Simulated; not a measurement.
# Lattice dynamics of LaYN2 (built on the sites of a database entry of LaN), part 2 of 2

The cell of LaYN2 (built on the sites of a database entry of LaN) is at rest. What are its phonons? After the zone centre comes a 2×2×2 q mesh on a 6×6×6 k mesh.

DFT PBEsol, scalar-relativistic, plane waves, PAW.

So far. Step 2 (Linear response at the zone centre): Before it was imposed, the acoustic sum rule was missed by 2.3e-4 eV/Å² and the charge sum rule by 0.0020 e. Small misses are needed for a sound result but don't prove that mesh and cutoff are converged. The lowest optical mode is real, 174 cm⁻¹.

The structure was built from a prototype and need not be the compound's stable phase.

## Step 3: Response at finite wavevector

Stability and thermal properties need the whole zone. Linear response on a 2×2×2 q mesh gives force constants as far as a supercell of that size would, and the tensors from the zone-centre run are typed in so that the long-range dipole term is interpolated apart.

The input, input.yaml:

```yaml
crystal:
  lattice:
    - [4.314313782, 0.0, 0.0]
    - [0.0, 4.314313782, 0.0]
    - [0.0, 0.0, 3.5512200947]
  atoms:
    - { symbol: La, position: [0.5, 0.0, 0.2797470741] }
    - { symbol: "Y", position: [0.0, 0.5, 0.7628657934] }
    - { symbol: "N", position: [0.5, 0.5, -0.0213064337] }
    - { symbol: "N", position: [0.0, 0.0, -0.0213064337] }
kpoints:
  mp_grid: { grid: [6, 6, 6] }
hamiltonian:
  xc: pbesol
scf:
  occupations: { method: fixed }
output:
  eigenvalues: true
phonons:
  method: dfpt
  qmesh: [2, 2, 2]
  temperatures: { t_max: 1000, t_step: 50 }
  qpath:
    path:
      - [[0.0, 0.0, 0.0], [0.0, 0.5, 0.0], [0.5, 0.5, 0.0], [0.0, 0.0, 0.0], [0.0, 0.0, 0.5], [0.0, 0.5, 0.5], [0.5, 0.5, 0.5], [0.0, 0.0, 0.5]]
      - [[0.0, 0.5, 0.0], [0.0, 0.5, 0.5]]
      - [[0.5, 0.5, 0.0], [0.5, 0.5, 0.5]]
    npoints: 10
  non_analytic_term:
    high_frequency_dielectric_tensor: [[11.5581, 0.0, 0.0], [0.0, 11.5581, 0.0], [0.0, 0.0, 7.4669]]
    born_effective_charges:
      - { species: La, tensor: [[4.3888, 0.0, 0.0], [0.0, 4.3888, 0.0], [0.0, 0.0, 2.7959]] }
      - { species: "Y", tensor: [[4.9205, 0.0, 0.0], [0.0, 4.9205, 0.0], [0.0, 0.0, 2.0368]] }
      - { species: "N", tensor: [[-4.6262, 0.0, 0.0], [0.0, -4.6831, 0.0], [0.0, 0.0, -2.4164]] }
      - { species: "N", tensor: [[-4.6831, 0.0, 0.0], [0.0, -4.6262, 0.0], [0.0, 0.0, -2.4164]] }
    source: "zone-centre run at this cell"
```

Command:

```bash
dft run input.yaml --threads 8 --pin off --max-ram 14336MiB --backend cpu --events-out ev --progress --plain --runs-dir out
```

Numbers of over 12 decimals in the logs are rounded to 6 here.

What it wrote:

```text
Warning: phonons: the dynamical matrix that this run interpolates holds no multipole term above the dipole-dipole one, and a site of this crystal is no centre of inversion, so its interpolated transverse optical and acoustic branches and sound speeds can stay off near Gamma, and the density of states and the thermodynamics with them. What a run solves at a wave vector of phonons.qpoints, Gamma apart, where the deck admits one, is free of this, and under fd what a larger phonons.supercell samples
[...]
Crystal: 4 atoms, lattice volume = 66.100 Å³
Basis set: ecut = 420 eV, 1283 PW (Γ), exchange–correlation on 60×60×48 points (8 copies of the dense FFT grid, shifted against one another)
Bands: 20, of which v1, the nominal top of the filled ones, is band 16 counted from 1 (15 counted from 0)
Symmetry: 8 space group operations
k-points: 40 of 216 (time reversal used)
[...]
SCF iter   1: F=—  HF=-10718.523408 eV  |F-HF|=—  |Δ(HF+E_count)|=         —  Δρ=1.21e-2  dr2=1.07e-1  ethr=1.77e-3  ⟨swp⟩=4.3  Hψ=3071  notcnv=0  defer=59
[...]
SCF iter   9: F=-10718.502866 eV  HF=-10718.502866 eV  |F-HF|=3.64e-12  |Δ(HF+E_count)|=  2.55e-11  Δρ=7.08e-8  dr2=3.19e-12  ethr=1.00e-12  ⟨swp⟩=9.4  Hψ=4676  notcnv=0
SCF 1 converged in 9 iterations: F = -10718.502866 eV  dr2 = 3.19e-12
[...]
NSCF: frozen V_eff on 40 k-points
[...]
DFPT response loops at q = (0, 0, 0) (fractional): preconditioner auto → Resta (q_TF=auto, 2.418 Å⁻¹)  ε∞=7.6 (no band partly filled); β = 1.00, the filter's whole step (`scf.mixing.beta` (0.50) is not read by the response loops at its default; to damp them type it under 1.00, their step now; it binds the ground state too); Broyden in place of MSR1
[...]
SCF converged after 9 iterations
Free energy (F): -10718.502866 eV
[...]
Internal energy: -10718.502866 eV  (E = F + TS)
E sigma→0 (E₀):  -10718.502866 eV
Fermi energy:    12.013547 eV
[...]
--- Band table (eV; the first three rows and the last of 40) ---
  k-point 0: bands = [... 12 lower, 10.4481, 10.9162, 11.8048, 11.8048, 13.2181, 13.5587, 15.2424, 15.3775]
  k-point 1: bands = [... 12 lower, 10.1852, 10.2676, 11.5020, 11.5020, 13.6959, 13.7697, 15.4825, 15.7655]
  k-point 2: bands = [... 12 lower, 9.6896, 9.6896, 10.9928, 10.9928, 14.3092, 15.0041, 16.1071, 16.1580]
  k-point 39: bands = [... 12 lower, 10.3457, 10.4424, 10.4825, 10.9445, 13.6679, 15.1786, 15.1786, 15.8434]
--- Phonons (Γ-DFPT): 7 representative perturbations + reference (Σ response iterations 21) ---
  ASR residual: 1.760e-5 → 0.000e0 eV/Å²; symmetrization residual: 1.713e-6 eV/Å²
  ASR residual per site (eV/Å²): 1.56e-5 1.15e-5 1.76e-5 1.76e-5
[...]
--- Phonons (arbitrary-q DFPT): 6 irreducible q on the 2×2×2 mesh ---
  q = [0.0000, 0.0000, 0.0000] (star 1, of the zone-centre solve; hermiticity 3.65e-7, symmetrization 2.20e-13): -0.00 -0.00 0.00 174.36 186.75 186.75 200.25 314.49 314.49 353.96 474.10 474.10
  q = [0.0000, 0.0000, -0.5000] (star 1, 7 solved perturbations in 400 linear systems a pass and spin channel, the states on 64 of 216 k-point pairs; hermiticity 5.10e-5, symmetrization 4.43e-5): 65.25 65.25 113.06 140.05 140.05 222.42 322.26 346.49 346.49 479.42 479.42 492.17
  q = [0.0000, -0.5000, 0.0000] (star 2, 12 solved perturbations on 64 of 216 k-point pairs; hermiticity 1.30e-7, symmetrization 4.07e-14): 35.67 39.79 127.33 159.16 178.53 185.93 266.74 276.91 388.93 421.80 541.14 572.64
[...]
sum rule: each row above includes the acoustic sum rule's correction from the zone centre's row sums; it moved no ω² by more than (0.58 cm⁻¹)²
  mesh force constants: q→R imaginary residual 0.00e0; ASR residual 1.760e-5 → 0.000e0 eV/Å²; symmetrization residual 5.329e-15 eV/Å²
  interpolated dispersion: 94 rows × 12 modes
  density of states and harmonic sums: on the 14×14×18 q-mesh, interpolated from the force constants of a 2×2×2 supercell (with the dipole–dipole term of supplied tensors)
  largest difference from the sums on the solved wave vectors: F 3.52e-2 eV, S 5.54e-5 and C_V 1.95e-5 eV/K
  zero-point energy: 0.203644 eV/cell   skipped modes (ω ≤ 0): 153, of them read as no rigid motion or as one in doubt: 150 (3.940e-1 modes/cell left out, lowest -91.99 cm⁻¹)   left out of the sums: 3.29e-2 of the cell's modes: C_V's classical limit lies that fraction below 3 k_B per atom; for a crystal, a wire or a layer, F and S can be off by more, and a phonons.interpolated_qmesh denser along its periods is the remedy for the sampling
```

Run time: 66 s. Hardware: 8 threads of Arm Neoverse V1, shared host; peak memory 0.68 GiB; 8.2 min of CPU time.

Numbers from this step:

| Item | Value |
| --- | --- |
| sum-rule residual before enforcement | 1.76e-5 eV/Å² |
| lowest frequency on the path | -91.99 cm⁻¹ |
| highest frequency on the path or at a solved wavevector | 616.8 cm⁻¹ |
| lowest mode on the q mesh (acoustic modes at Γ apart) | -91.99 cm⁻¹ |

Frequencies (cm⁻¹) solved at each irreducible wavevector; negative means imaginary. Frequencies by wavevector, by row:

| q in reciprocal lattice units | star | mode 1 | mode 2 | mode 3 | mode 4 | mode 10 | mode 11 | mode 12 |
| --- | --- | --- | --- | --- | --- | --- | --- | --- |
| 0 0 0 | 1 | 0 | 0 | 0 | 174.4 | 354 | 474.1 | 474.1 |
| 0 0 -0.5 | 1 | 65.2 | 65.2 | 113.1 | 140.1 | 479.4 | 479.4 | 492.2 |
| 0 -0.5 0 | 2 | 35.7 | 39.8 | 127.3 | 159.2 | 421.8 | 541.1 | 572.6 |
| 0 -0.5 -0.5 | 2 | 99.5 | 105.3 | 112 | 141.7 | 424.9 | 480.8 | 547.2 |
| -0.5 -0.5 0 | 1 | -92 | -92 | 119.5 | 146.8 | 377.2 | 587.4 | 616.8 |
| -0.5 -0.5 -0.5 | 1 | 141.5 | 141.5 | 179 | 200.7 | 370.7 | 542 | 608.1 |

Interpolated from a 2×2×2 q mesh, rough between the solved points, with the LO-TO term (at Γ the limit along the path; where Γ stands inside the path, tables give the limit on arrival). The phonon branches at the labelled points (cm⁻¹):

| point | branch 1 | branch 2 | branch 3 | branch 4 | branch 9 | branch 10 | branch 11 | branch 12 |
| --- | --- | --- | --- | --- | --- | --- | --- | --- |
| Γ | 0 | 0 | 0 | 174 | 354 | 470 | 474 | 573 |
| halfway | -15 | 63 | 83 | 172 | 342 | 457 | 504 | 576 |
| X | 36 | 40 | 127 | 159 | 389 | 422 | 541 | 573 |
| halfway | -70 | -69 | 120 | 145 | 362 | 399 | 567 | 597 |
| M | -92 | -92 | 120 | 147 | 340 | 377 | 587 | 617 |
| halfway | -73 | -42 | 130 | 155 | 343 | 432 | 537 | 592 |
| Γ | 0 | 0 | 0 | 174 | 354 | 470 | 474 | 573 |
| halfway | 37 | 37 | 79 | 166 | 332 | 477 | 477 | 480 |
| Z | 65 | 65 | 113 | 140 | 346 | 479 | 479 | 492 |
| halfway | 93 | 94 | 103 | 141 | 429 | 443 | 462 | 514 |
| R | 100 | 105 | 112 | 142 | 409 | 425 | 481 | 547 |
| halfway | 122 | 125 | 139 | 170 | 363 | 399 | 519 | 580 |
| A | 142 | 142 | 179 | 201 | 322 | 371 | 542 | 608 |
| halfway | 103 | 112 | 122 | 172 | 402 | 430 | 488 | 547 |
| Z | 65 | 65 | 113 | 140 | 346 | 479 | 479 | 492 |
| jump to X | 36 | 40 | 127 | 159 | 389 | 422 | 541 | 573 |
| halfway | 79 | 86 | 120 | 151 | 399 | 423 | 511 | 560 |
| R | 100 | 105 | 112 | 142 | 409 | 425 | 481 | 547 |
| jump to M | -92 | -92 | 120 | 147 | 340 | 377 | 587 | 617 |
| halfway | 79 | 79 | 152 | 185 | 331 | 374 | 565 | 612 |
| A | 142 | 142 | 179 | 201 | 322 | 371 | 542 | 608 |

Tetrahedra on a 14×14×18 mesh, mean over bins of 10 cm-1. Interpolated from a 2×2×2 q mesh, rough between the solved points. The phonon density of states by wavenumber; read off at these points:

| wavenumber (cm⁻¹) | phonon density of states (1/cm⁻¹/cell) |
| --- | --- |
| -95 | 8.0e-5 |
| -65 | 0.00444 |
| -25 | 0.00425 |
| 5 | 0.00456 |
| 45 | 0.0109 |
| 75 | 0.0202 |
| 105 | 0.0317 |
| 125 | 0.0344 |
| 145 | 0.0213 |
| 165 | 0.0358 |
| 175 | 0.0318 |
| 205 | 0.0454 |
| 215 | 0.0538 |
| 245 | 0.00914 |
| 275 | 0.0129 |
| 315 | 0.0151 |
| 345 | 0.0324 |
| 375 | 0.0202 |
| 415 | 0.0135 |
| 445 | 0.0116 |
| 475 | 0.0156 |
| 515 | 0.0146 |
| 545 | 0.0171 |
| 585 | 0.0122 |
| 615 | 0.00198 |

The partial phonon density of states has structure finer than the step of the table below, so its rows give means over 25 cm⁻¹, whole bins alone (the curve runs from -102 to 644 cm⁻¹). Peaks (cm⁻¹: height): La 123.4: 0.0257, 212.6: 0.0147; N 221.9: 0.00904, 348.6: 0.0310, 470.6: 0.0163, 573.8: 0.0167; Y 100.0: 0.00944, 212.6: 0.0276.

Phonopy on the run's constants, 13x13x15 mesh, Gaussian sigma 5.3 cm-1. Interpolated from a 2×2×2 q mesh, rough between the solved points. The partial phonon density of states by wavenumber; means over each step; values in 1/cm⁻¹/cell:

| wavenumber (cm⁻¹) | La | N | Y |
| --- | --- | --- | --- |
| -75 | 0.00175 | 9.2e-4 | 0.00101 |
| -50 | 0.00281 | 0.00116 | 0.00163 |
| -25 | 0.00218 | 7.3e-4 | 0.00129 |
| 0 | 0.00122 | 3.4e-4 | 7.7e-4 |
| 25 | 0.00332 | 9.7e-4 | 0.00197 |
| 50 | 0.00774 | 0.00187 | 0.00433 |
| 75 | 0.0125 | 0.00198 | 0.00629 |
| 100 | 0.0197 | 0.00175 | 0.00819 |
| 125 | 0.0212 | 7.6e-4 | 0.00406 |
| 150 | 0.00955 | 8.1e-4 | 0.0162 |
| 175 | 0.00951 | 0.00118 | 0.0223 |
| 200 | 0.0124 | 0.00439 | 0.0240 |
| 225 | 0.00899 | 0.00751 | 0.0153 |
| 250 | 0.00203 | 0.00686 | 0.00368 |
| 275 | 0.00113 | 0.0112 | 0.00187 |
| 300 | 6.8e-4 | 0.0138 | 0.00109 |
| 325 | 6.1e-4 | 0.0151 | 0.00114 |
| 350 | 7.0e-4 | 0.0274 | 0.00144 |
| 375 | 4.2e-4 | 0.0201 | 6.9e-4 |
| 400 | 2.0e-4 | 0.0145 | 3.4e-4 |
| 425 | 6.6e-5 | 0.0136 | 2.6e-4 |
| 450 | 6.7e-5 | 0.0123 | 1.7e-4 |
| 475 | 1.5e-4 | 0.0135 | 2.4e-4 |
| 500 | 1.6e-4 | 0.0121 | 2.7e-4 |
| 525 | 1.7e-4 | 0.0151 | 3.2e-4 |
| 550 | 2.0e-4 | 0.0161 | 3.3e-4 |
| 575 | 2.2e-4 | 0.0151 | 3.6e-4 |
| 600 | 4.9e-5 | 0.00804 | 1.6e-4 |
| 625 | 7.0e-7 | 8.5e-4 | 1.4e-5 |

Symmetry leaves 6 wavevectors to solve. The lowest mode among them, the acoustic zeros apart, lies at q = (-0.5, -0.5, 0) and is imaginary, 92.0i cm⁻¹, so the energy falls along it.

## Step 4: Another isotope

An isotope changes the mass and not the force constants, so no new electronic calculation is needed; the shifts show which modes move this element.

The same force constants with the mass of N changed from 14.007 to 15.000 u (phonopy, no LO-TO term). Both lists are sorted by frequency; levels can cross, so a row need not hold one and the same mode. Modes under 3 cm⁻¹ are left out. Isotope shifts, by row, the first 40 of 45 rows:

| q | rank | natural mass (cm⁻¹) | changed mass (cm⁻¹) |
| --- | --- | --- | --- |
| 0 0 0 | 4 | 174.4 | 174.3 |
| 0 0 0 | 5 | 186.8 | 186.7 |
| 0 0 0 | 6 | 186.8 | 186.7 |
| 0 0 0 | 7 | 200.2 | 193.5 |
| 0 0 0 | 8 | 314.5 | 305.2 |
| 0 0 0 | 9 | 314.5 | 305.2 |
| 0 0 0 | 10 | 354 | 343.4 |
| 0 0 0 | 11 | 474.1 | 458.2 |
| 0 0 0 | 12 | 474.1 | 458.2 |
| 0 0 -0.5 | 1 | 65.25 | 64.96 |
| 0 0 -0.5 | 2 | 65.25 | 64.96 |
| 0 0 -0.5 | 3 | 113.1 | 112.7 |
| 0 0 -0.5 | 4 | 140.1 | 139.9 |
| 0 0 -0.5 | 5 | 140.1 | 139.9 |
| 0 0 -0.5 | 6 | 222.4 | 222.4 |
| 0 0 -0.5 | 7 | 322.3 | 311.4 |
| 0 0 -0.5 | 8 | 346.5 | 336.5 |
| 0 0 -0.5 | 9 | 346.5 | 336.5 |
| 0 0 -0.5 | 10 | 479.4 | 463.4 |
| 0 0 -0.5 | 11 | 479.4 | 463.4 |
| 0 0 -0.5 | 12 | 492.2 | 477.4 |
| 0 -0.5 0 | 1 | 35.67 | 35.37 |
| 0 -0.5 0 | 2 | 39.79 | 39.44 |
| 0 -0.5 0 | 3 | 127.3 | 127.3 |
| 0 -0.5 0 | 4 | 159.2 | 159 |
| 0 -0.5 0 | 5 | 178.5 | 178.5 |
| 0 -0.5 0 | 6 | 185.9 | 184.9 |
| 0 -0.5 0 | 7 | 266.7 | 260.9 |
| 0 -0.5 0 | 8 | 276.9 | 269.6 |
| 0 -0.5 0 | 9 | 388.9 | 376 |
| 0 -0.5 0 | 10 | 421.8 | 407.9 |
| 0 -0.5 0 | 11 | 541.1 | 524 |
| 0 -0.5 0 | 12 | 572.6 | 554 |
| 0 -0.5 -0.5 | 1 | 99.5 | 99.36 |
| 0 -0.5 -0.5 | 2 | 105.3 | 105.1 |
| 0 -0.5 -0.5 | 3 | 112 | 112 |
| 0 -0.5 -0.5 | 4 | 141.7 | 141.5 |
| 0 -0.5 -0.5 | 5 | 209.2 | 208.2 |
| 0 -0.5 -0.5 | 6 | 216 | 215.6 |
| 0 -0.5 -0.5 | 7 | 360.6 | 350.4 |

A mode of this element alone would shift by -3.37 %. The highest zone-centre frequency without the field goes from 474.1 to 458.2 cm⁻¹ (-3.4 %). The product of the frequency ratios over all optical modes at Γ is 0.824; the product rule, (m/m′)^(3k/2) (M′/M)^(3/2) with k = 2 such atoms and M the mass of the cell, gives 0.824.

## Step 5: Summary of results

- space group (within 0.01 Å): P4mm
- volume per atom: 16.5 Å³
- gap on the k-mesh: 1.04 eV
- highest optical mode at the zone centre (no LO-TO term): 474 cm⁻¹
- top of the zone-centre spectrum with the field: 573 cm⁻¹
- lowest optical zone-centre mode: 174 cm⁻¹
- mean high-frequency dielectric constant: 10.2
- mean static dielectric constant: 29.5
- largest Born charge (third of the trace): 3.96 e
- lowest mode on the q mesh (acoustic modes at Γ apart): -92.0 cm⁻¹
- highest frequency on the path or at a solved wavevector: 617 cm⁻¹
- imaginary modes on the 2×2×2 q mesh: yes

What this shows: Modes are clearly imaginary (beyond 10i cm⁻¹) at 1 of the 6 irreducible wavevectors, most at q = (-0.5, -0.5, 0) (92.0i cm⁻¹), so this structure is not a minimum of the energy. Without the field, the optical modes at Γ span 174 to 474 cm⁻¹. The highest mode in this list at Γ, 474.1 cm⁻¹, is mostly motion of N (100 % of the kinetic energy). With the macroscopic field of the longitudinal modes the top of the zone-centre spectrum lies at 573 cm⁻¹, against 474 cm⁻¹ without it. Lattice motion raises the mean dielectric constant from 10.19 to 29.55. The strongest infrared line is at 314 cm⁻¹. Averaged over orientations, the strongest Raman line at 532 nm and 300 K is at 354 cm⁻¹, among the modes without the field; their longitudinal partners can be Raman active too. The tensors are the static, non-resonant ones, while 532 nm light (2.33 eV) lies above the computed gap. With the field response the log warns that the k mesh is coarse for the force constants too, so the frequencies may not be converged. The q mesh stands for a supercell only 7.1 Å across, so branches between the solved wavevectors are rough. The program warns that the interpolation holds no quadrupole term, so branches close to Γ can be off in this crystal. Spin-orbit coupling is left out, which can matter for the heavy elements here. The starting cell was built on a prototype and not taken from a measurement, so the phase need not exist. These are harmonic frequencies at zero temperature: anharmonic shifts, linewidths and thermal expansion are left out.

[Logs are printed without paths, hosts, clocks, repeated set-up lines and the standing remarks that a program may print on its own settings, such as how far it seeks lower states.]

[Hosts, paths, dates, database ids (printed as entryN), source tags and the programs' standing remarks are cut or masked in the printed files.]
